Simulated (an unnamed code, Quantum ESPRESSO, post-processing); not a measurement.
# Ballistic transmission: 5 layers of MgO(001) between Pt(100) leads, part 4 of 4

How well does the junction conduct in the ballistic limit? It is: 5 layers of MgO(001) between Pt(100) leads.

Quantum ESPRESSO 7.5; plane-wave DFT, PBE, GBRV ultrasoft pseudopotentials; cross-check by the unnamed code with PAW datasets.

So far. Step 3 (Transmission with pwcond.x): The run is unpolarised; a magnetic state was not tried, may lie lower and would change T. Step 3 (Transmission with pwcond.x): At no point does T exceed the number of channels.

**5. Cross-check with the unnamed code**

A second code with its own PAW datasets, on the same atoms.

Level of this step: plane-wave DFT, PBE, unnamed-code PAW (unnamed code).

Input file input.yaml:

```yaml
crystal:
  lattice:
    - [2.8072139213, 0.0, 0.0]
    - [0.0, 2.8072139213, 0.0]
    - [0.0, 0.0, 44.96]
  atoms:
    - { symbol: Pt, position: [0.0, 0.0, 0.0] }
    - { symbol: Pt, position: [0.5, 0.5, 0.0441503559] }
    - { symbol: Pt, position: [0.0, 0.0, 0.0883007117] }
    - { symbol: Pt, position: [0.5, 0.5, 0.1324510676] }
    - { symbol: Pt, position: [0.0, 0.0, 0.1766014235] }
    - { symbol: Pt, position: [0.5, 0.5, 0.2207517794] }
    - { symbol: Pt, position: [0.0, 0.0, 0.2649021352] }
    - { symbol: Pt, position: [0.5, 0.5, 0.3090524911] }
    - { symbol: O, position: [0.5, 0.5, 0.3579848754] }
    - { symbol: Mg, position: [0.0, 0.0, 0.3579848754] }
    - { symbol: O, position: [0.0, 0.0, 0.4069172598] }
    - { symbol: Mg, position: [0.5, 0.5, 0.4069172598] }
    - { symbol: O, position: [0.5, 0.5, 0.4558496441] }
    - { symbol: Mg, position: [0.0, 0.0, 0.4558496441] }
    - { symbol: O, position: [0.0, 0.0, 0.5047820285] }
    - { symbol: Mg, position: [0.5, 0.5, 0.5047820285] }
    - { symbol: O, position: [0.5, 0.5, 0.5537144128] }
    - { symbol: Mg, position: [0.0, 0.0, 0.5537144128] }
    - { symbol: Pt, position: [0.5, 0.5, 0.6026467972] }
    - { symbol: Pt, position: [0.0, 0.0, 0.646797153] }
    - { symbol: Pt, position: [0.5, 0.5, 0.6909475089] }
    - { symbol: Pt, position: [0.0, 0.0, 0.7350978648] }
    - { symbol: Pt, position: [0.5, 0.5, 0.7792482206] }
    - { symbol: Pt, position: [0.0, 0.0, 0.8233985765] }
    - { symbol: Pt, position: [0.5, 0.5, 0.8675489324] }
    - { symbol: Pt, position: [0.0, 0.0, 0.9116992883] }
    - { symbol: Pt, position: [0.5, 0.5, 0.9558496441] }
kpoints:
  mp_grid: { grid: [8, 8, 1] }
hamiltonian:
  xc: pbe
scf:
  occupations: { method: fermi_dirac, width: 0.1 }
  convergence: { dr2_threshold: 1.0e-08 }
output:
  transmission: { leads: [[0, 2]], e_range: [-0.4, 0.4], de: 0.4, kmesh: [10, 10] }
  write_potential: true
  write_density: true
  volumetric_format: npy
```

Run with:

```console
$ dft run input.yaml --threads 4 --pin off --max-ram 8192MiB --backend cpu --events-out ev --progress --plain --runs-dir out
```

Numbers of over 12 decimals in the logs are rounded to 6 here.

The program printed:

```text
Engine: dft, aarch64-unknown-linux-gnu
Pseudopotentials: kind: paw
Pseudopotential: Pt, paw, valence charge 18, recommended cutoff 420 eV (normal), Pt.paw
Pseudopotential: O, paw, valence charge 6, recommended cutoff 420 eV (normal), O.paw
Pseudopotential: Mg, paw, valence charge 10, recommended cutoff 420 eV (normal), Mg.paw
Functional definition: PBE
  parameter kappa = 0.804
  parameter beta = 0.066725
  exchange = pbe_x(kappa = kappa, mu = beta*pi^2/3)
  correlation = pbe_c(beta = beta)
Crystal: 27 atoms, lattice volume = 354.305 Å³
Basis set: ecut = 420 eV, 7019 PW (Γ)
Bands: 232, of which v1, the nominal top of the filled ones, is band 193 counted from 1 (192 counted from 0)
Symmetry: 16 space group operations
Space group: P4/mmm (ITA 123), of the structure as read, at distance tolerance 7.1e-5 Å
k-points: 15 of 64
Non-local potential: Pt, projectors of the file, l = 0: 3, l = 1: 2, l = 2: 2, l = 3: 1
Non-local potential: O, projectors of the file, l = 0: 2, l = 1: 2, l = 2: 1
Non-local potential: Mg, projectors of the file, l = 0: 3, l = 1: 2, l = 2: 1
PAW form: soft (Blöchl's): semilocal exchange-correlation on the pseudo side does not see the compensation charge
PAW one-centre angular grid: Pt, 590 points (default); XC on 64 Gauss nodes
PAW one-centre angular grid: O, 110 points (default); XC on 64 Gauss nodes
PAW one-centre angular grid: Mg, 110 points (default); XC on 64 Gauss nodes
Initial density: superposition of atomic densities (neutral atoms: chi_scale 0, normalization atom), corrected by the library's trained network
Initial wavefunctions: pseudopotential atomic-orbital guess
Functional: x = pbe(κ = 0.804, μ = 0.219515), c = pbe(β = 0.066725)
SCF iter   1: F=—  HF=-225359.047995 eV  |F-HF|=—  |Δ(HF+E_count)|=         —  Δρ=6.57e-3  dr2=2.36e0  ethr=1.77e-3  ⟨swp⟩=5.5  Hψ=12335  notcnv=0  defer=126
preconditioner: auto → Kerker (q_TF=auto, 2.768 Å⁻¹)  [metal: Δε(μ)=0.008 eV  Ē_g=9.747 eV  σ=0.100 eV  W_gap=0.02  n_scr=130 (ndim 8)  ℏωp=28.6 eV  f_vac=0.000  D(μ)=31.01/eV (n_scr^D=384)]
SCF iter   2: F=—  HF=-225359.040025 eV  |F-HF|=—  |Δ(HF+E_count)|=   7.97e-3  Δρ=3.12e-3  dr2=8.69e-1  ethr=6.12e-4  ⟨swp⟩=1.0  Hψ=4005  notcnv=0  defer=159
SCF iter   3: F=—  HF=-225359.036663 eV  |F-HF|=—  |Δ(HF+E_count)|=   3.36e-3  Δρ=5.75e-4  dr2=7.03e-2  ethr=2.25e-4  ⟨swp⟩=1.0  Hψ=3158  notcnv=0  defer=159
SCF iter   4: F=—  HF=-225359.035530 eV  |F-HF|=—  |Δ(HF+E_count)|=   1.13e-3  Δρ=2.50e-4  dr2=1.46e-2  ethr=1.82e-5  ⟨swp⟩=1.3  Hψ=3170  notcnv=0  defer=159
SCF iter   5: F=—  HF=-225359.035206 eV  |F-HF|=—  |Δ(HF+E_count)|=   3.24e-4  Δρ=1.59e-4  dr2=1.10e-3  ethr=3.79e-6  ⟨swp⟩=1.0  Hψ=3158  notcnv=0  defer=159
SCF iter   6: F=—  HF=-225359.035086 eV  |F-HF|=—  |Δ(HF+E_count)|=   1.19e-4  Δρ=8.58e-5  dr2=3.66e-4  ethr=2.85e-7  ⟨swp⟩=2.0  Hψ=4196  notcnv=0  defer=159
SCF iter   7: F=—  HF=-225359.035032 eV  |F-HF|=—  |Δ(HF+E_count)|=   5.46e-5  Δρ=4.07e-5  dr2=1.29e-4  ethr=9.48e-8  ⟨swp⟩=2.0  Hψ=5217  notcnv=0  defer=159
SCF iter   8: F=—  HF=-225359.035012 eV  |F-HF|=—  |Δ(HF+E_count)|=   1.96e-5  Δρ=1.94e-5  dr2=5.71e-5  ethr=3.35e-8  ⟨swp⟩=2.0  Hψ=3609  notcnv=0  defer=159
SCF iter   9: F=—  HF=-225359.035016 eV  |F-HF|=—  |Δ(HF+E_count)|=   3.85e-6  Δρ=1.23e-5  dr2=5.22e-5  ethr=1.48e-8  ⟨swp⟩=1.0  Hψ=3158  notcnv=0  defer=159
SCF iter  10: F=—  HF=-225359.035018 eV  |F-HF|=—  |Δ(HF+E_count)|=   2.42e-6  Δρ=1.19e-5  dr2=3.44e-5  ethr=1.35e-8  ⟨swp⟩=1.0  Hψ=3158  notcnv=0  defer=159
SCF iter  11: F=—  HF=-225359.035003 eV  |F-HF|=—  |Δ(HF+E_count)|=   1.51e-5  Δρ=1.09e-5  dr2=1.96e-5  ethr=8.90e-9  ⟨swp⟩=1.6  Hψ=3267  notcnv=0  defer=159
SCF iter  12: F=—  HF=-225359.034497 eV  |F-HF|=—  |Δ(HF+E_count)|=   5.06e-4  Δρ=9.25e-6  dr2=4.75e-6  ethr=5.07e-9  ⟨swp⟩=2.0  Hψ=3945  notcnv=0  defer=159
SCF iter  13: F=—  HF=-225359.034496 eV  |F-HF|=—  |Δ(HF+E_count)|=   8.20e-7  Δρ=6.41e-6  dr2=9.01e-7  ethr=1.23e-9  ⟨swp⟩=2.0  Hψ=4411  notcnv=0  defer=162
SCF iter  14: F=—  HF=-225359.034496 eV  |F-HF|=—  |Δ(HF+E_count)|=   1.76e-7  Δρ=2.89e-6  dr2=1.00e-7  ethr=2.33e-10  ⟨swp⟩=2.0  Hψ=5021  notcnv=0  defer=162
SCF iter  15: F=—  HF=-225359.034496 eV  |F-HF|=—  |Δ(HF+E_count)|=   2.31e-8  Δρ=1.05e-6  dr2=1.03e-8  ethr=2.60e-11  ⟨swp⟩=2.0  Hψ=5061  notcnv=0  defer=162
SCF iter  16: F=-225359.034496 eV  HF=-225359.034496 eV  |F-HF|=1.14e-9  |Δ(HF+E_count)|=   1.86e-9  Δρ=3.33e-7  dr2=1.51e-9  ethr=2.59e-12  ⟨swp⟩=8.8  Hψ=11102  notcnv=0
SCF 1 converged in 16 iterations: F = -225359.034496 eV  dr2 = 1.51e-9
  greatest PAW one-centre occupation: 1.000 electrons in one spin orbital (limit 2), on the Pt atom at site 20 (counted from 0), in its partial waves of l = 0
transmission: 168 of 1680 steps passed
transmission: 337 of 1680 steps passed
[...]
transmission: 1680 of 1680 steps passed
SCF converged after 16 iterations
Free energy (F): -225359.034496 eV
Harris-Foulkes:  -225359.034496 eV  (|F-HF|=1.14e-9)
Internal energy: -225358.036132 eV  (E = F + TS)
E sigma→0 (E₀):  -225358.535314 eV
Entropy (-TS):   -0.998364 eV (-36.976 meV/atom)
Fermi energy:    19.770028 eV
--- Per-component energies (eV) ---
  E_band       = -4035.775913
  E_kinetic    = 12122.821005
  E_local      = -55344.699489  (includes V_loc(G=0)·N_el)
  E_nonlocal   = 4113.322045
  E_hartree    = 23053.348327
  E_xc         = -4976.925993
  E_vxc        = -5823.362271  (∫ρ·V_xc dr)
  E_paw        = -162966.050030  (= ΣΔE_a)
  E_vpaw       = -5210.574735  (= ΣTr[D̂ρ^β])
  E_aug_tail   = 0.015920  (compensation charges beyond the density's cutoff)
  E_ewald      = -41359.867916
  E_smearing   = -0.998364  (= −TS)
  E_closure    = -0.000000  (closes the sum)
  Σ components = -225359.034496   (vs F -225359.034496, Δ=0.00e0)
--- Band table (eV; the first three rows and the last of 15) ---
  k-point 0: bands = [... 189 lower, 19.2492, 19.2492, 19.2824, 19.4117, 19.5294, 19.5670, 19.5670, 19.6273, ... 35 higher]
  k-point 1: bands = [... 189 lower, 18.9730, 19.1285, 19.1695, 19.2664, 19.3145, 19.3347, 19.4315, 19.5392, ... 35 higher]
  k-point 2: bands = [... 189 lower, 19.0087, 19.1643, 19.2233, 19.4233, 19.5982, 19.6035, 19.6489, 19.7440, ... 35 higher]
  k-point 14: bands = [... 189 lower, 20.3167, 20.3167, 20.4566, 20.4566, 21.7973, 21.7973, 22.2833, 22.2833, ... 35 higher]
--- Transmission ---
  basis      : 69 plane waves across, 80 finite elements along
  points     : 21, standing for a mesh of 10 x 10
  energies   : 3 from -0.400000 to 0.400000 eV about the Fermi level, 0.400000 eV apart; the leads are filled to 0.000000 eV, and channels, transmission and decay are at 0.000000 eV
  crystal 0  : Pt2, at the sites [0, 2], period 3.9700 Å, over 33.74 Å; its Hamiltonian steps by up to 2.4 meV
    offset         : up to 0.0000 Å between an atom of the period and one for which it stands
    channels       : 2.000000e0 a spin
    conductance    : none, the energies end too early or step too widely for 300 K: set another output.transmission.e_range or a lower de, or, where they end at an eighth of basis.ecutwfc, a higher one
    slowest decay  : 0.0532 /Å at (0.4000, 0.2000)
  junction   : crystal 0 to crystal 0, -1.69 to 39.30 Å
    transmission   : 2.260029e-4 a spin
    conductance    : none, the energies end too early or step too widely for 300 K: set another output.transmission.e_range or a lower de, or, where they end at an eighth of basis.ecutwfc, a higher one
```

Elapsed: 40 s, on 4 threads of Arm Neoverse V2, shared host; peak memory 2 GiB; 2.5 min of CPU time.

This step gave:

```
free energy                                  : -225359.0345 eV
energy at zero smearing                      : -225358.5353 eV
smearing term TS                             : 0.9984 eV
Fermi energy                                 : 19.77 eV
symmetry operations                          : 16
transmission at the Fermi level, one spin    : 2.26e-4
lead channels at the Fermi level, one spin   : 2
step of the lead's Hamiltonian over a period : 2.4 meV
```

Per spin; mean over the k mesh across the current. Table of transmission, zone mean by energy, zero at the Fermi level:

| energy (eV) | transmission, zone mean |
| --- | --- |
| -0.400 | 7.8e-5 |
| 0.000 | 2.3e-4 |
| 0.400 | 5.7e-4 |

Per spin; mean over the k mesh across the current. The open channels, zone mean by energy, zero at the Fermi level:

| energy (eV) | open channels, zone mean |
| --- | --- |
| -0.400 | 2.4 |
| 0.000 | 2 |
| 0.400 | 1.05 |

The unnamed code finds T = 2.3e-4 against pwcond's 2.1e-4.

**6. All levels side by side**

All levels:

| step | T at the Fermi level (per spin) | conductance (G0) | r.m.s. T(E) from the first | CPU time of the step (s) | peak memory (GiB) |
| --- | --- | --- | --- | --- | --- |
| unnamed code | 2.26e-4 | - | 0 | 148.4 | 2.038 |
| pwcond | 2.10e-4 | 2.10e-4 | 2.50e-5 | - | - |
| pwcond, changed setting | 2.10e-4 | 2.10e-4 | 2.50e-5 | - | - |

Per spin; mean over the k mesh across the current. The transmission, zone mean by energy, zero at the Fermi level:

| energy (eV) | unnamed code | pwcond | pwcond, changed setting |
| --- | --- | --- | --- |
| -0.400 | 7.8e-5 | 7.2e-5 | 7.2e-5 |
| 0.000 | 2.3e-4 | 2.1e-4 | 2.1e-4 |
| 0.400 | 5.7e-4 | 5.3e-4 | 5.3e-4 |

**7. By hand**

The Landauer sum over the mesh, Σ w T = 0.0400 × 0.00247 + 0.0100 × 0.00761 + 0.0400 × 0.000718 + … = 2.10e-4.

G = 0.00021 × 77.48 µS = 0.0163 µS a cell. Times the area of 7.880 Å², the resistance-area product is A/G = 4840 fΩ m², the leads' contact resistance included.

**8. Summary of results**

```json
{"conductance from T at the Fermi level, a cell (G₀ = 2e²/h)": "2.1e-4 G₀", "conductance per area": "0.207 S/μm²", "lead channels per spin": "1.98", "the same conductance by the unnamed code": "2.3e-4 G₀"}
```

In words: The junction conducts 2.1e-4 G₀ a cell at the Fermi level (PBE, GBRV ultrasoft). At the Fermi level the junction passes 0.011 % of what the leads offer, the tunnelling regime. At the Fermi level pwcond and the unnamed code differ by 7.0 %. Points with over 2.5 times the mean carry 97 % of T, so the mean leans on few points, and the mesh was not tested. Over -0.4 to 0.4 eV, T lies between 7.2e-5 and 5.3e-4 per spin. The geometry is as built, not relaxed, and the leads are short. A semilocal barrier gap is too small, so real barriers mostly pass less. Spin-orbit coupling is left out; depending on the atoms that carry the levels of interest, it can split and shift them by tenths of an eV to an eV or more.

[Logs are printed without paths, hosts, clocks, repeated set-up lines and the standing remarks that a program may print on its own settings, such as how far it seeks lower states.]

[Hosts, paths, dates, database ids (printed as entryN), source tags and the programs' standing remarks are cut or masked in the printed files.]

[Maps of the electrostatic potential energy from the unnamed code leave out the sawtooth potential of an applied field or a dipole correction, so their vacuum need not be flat; planar profiles and work functions include it.]
